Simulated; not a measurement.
## InCl3 monolayer: dipole of the cell against applied field, fitted and tested on a withheld row

System: InCl3 monolayer, 6 Cl and 2 In in the cell. Cell as run: a = 6.459, b = 6.459, c = 20.914 Å, angles 90.0, 90.0, 120.0°, 8 atoms. From the study “InCl3 monolayer in a perpendicular field”.

Method: plane-wave DFT, PBE-D4, built-in PAW; response to a field along the normal, atoms held. The program's warnings: xc potential rough in thin density. Semilocal functionals give gaps that are too small, and excitons are not included. The field series itself is without spin-orbit coupling.

Computed values, one withheld:

```csv
applied field (V/Å),dipole of the cell (e·Å)
-0.25,-0.2007
-0.03,-0.0241
0,0.0000
0.03,0.0241
0.15,?
0.25,0.2007
```

**Question.** Fit the rows given and predict the dipole of the cell at applied field = 0.15 V/Å.

**Law.** In a weak field the induced dipole is proportional to the field, so the points should lie on a straight line whose intercept is the permanent dipole. In symbols, p = c0 + c1 F, with dipole of the cell in e·Å.

**Fit.** Least squares on 5 rows: the means are 0 for F and 0 for the value; the sums about the means are Sxx = 0.1268 and Sxy = 0.101796. So c1 = Sxy/Sxx = 0.802808 and c0 = 0 − c1 × 0 = 0.

```
applied field (V/Å)  computed       fit  computed − fit
              -0.25   -0.2007  -0.20070         0.00000
              -0.03   -0.0241  -0.02408        -0.00002
                  0    0.0000   0.00000         0.00000
               0.03    0.0241   0.02408         0.00002
               0.25    0.2007   0.20070         0.00000
```

The slope, 0.803 e Å²/V, is the response of the cell; times 14.40 eV Å it is a polarisability volume α of 11.6 Å³. Over the cell's area of 36.12 Å², 4πα/A = 4.02 Å, which in a slab model is d (1 − 1/ε).

**Prediction.** At applied field = 0.15 V/Å the law predicts 0.12042 e·Å. The computed value is 0.1204 e·Å, within one unit of its last digit of the prediction. The row lies between fitted rows, so this is an interpolation. The miss is of the size of the rounding of the printed values.

Measured cost of this study's runs, whether or not they are used above (PBE-D4, InCl3, 8 atoms, k-mesh 12×12×1, cutoff 420 eV), all on 4 threads of Intel Xeon 6975P-C (Granite Rapids), shared host:

| run | runs | wall time |
| --- | --- | --- |
| SCF, bands and DOS | 2 | 23 to 25 s each |
| SCF and bands | 4 | 15 s each |

[Logs are printed without paths, hosts, clocks, repeated set-up lines and the standing remarks that a program may print on its own settings, such as how far it seeks lower states.]

[Hosts, paths, dates, database ids (printed as entryN), source tags and the programs' standing remarks are cut or masked in the printed files.]

[Maps of the electrostatic potential energy from the program leave out the sawtooth potential of an applied field or a dipole correction, so their vacuum need not be flat; planar profiles and work functions include it.]
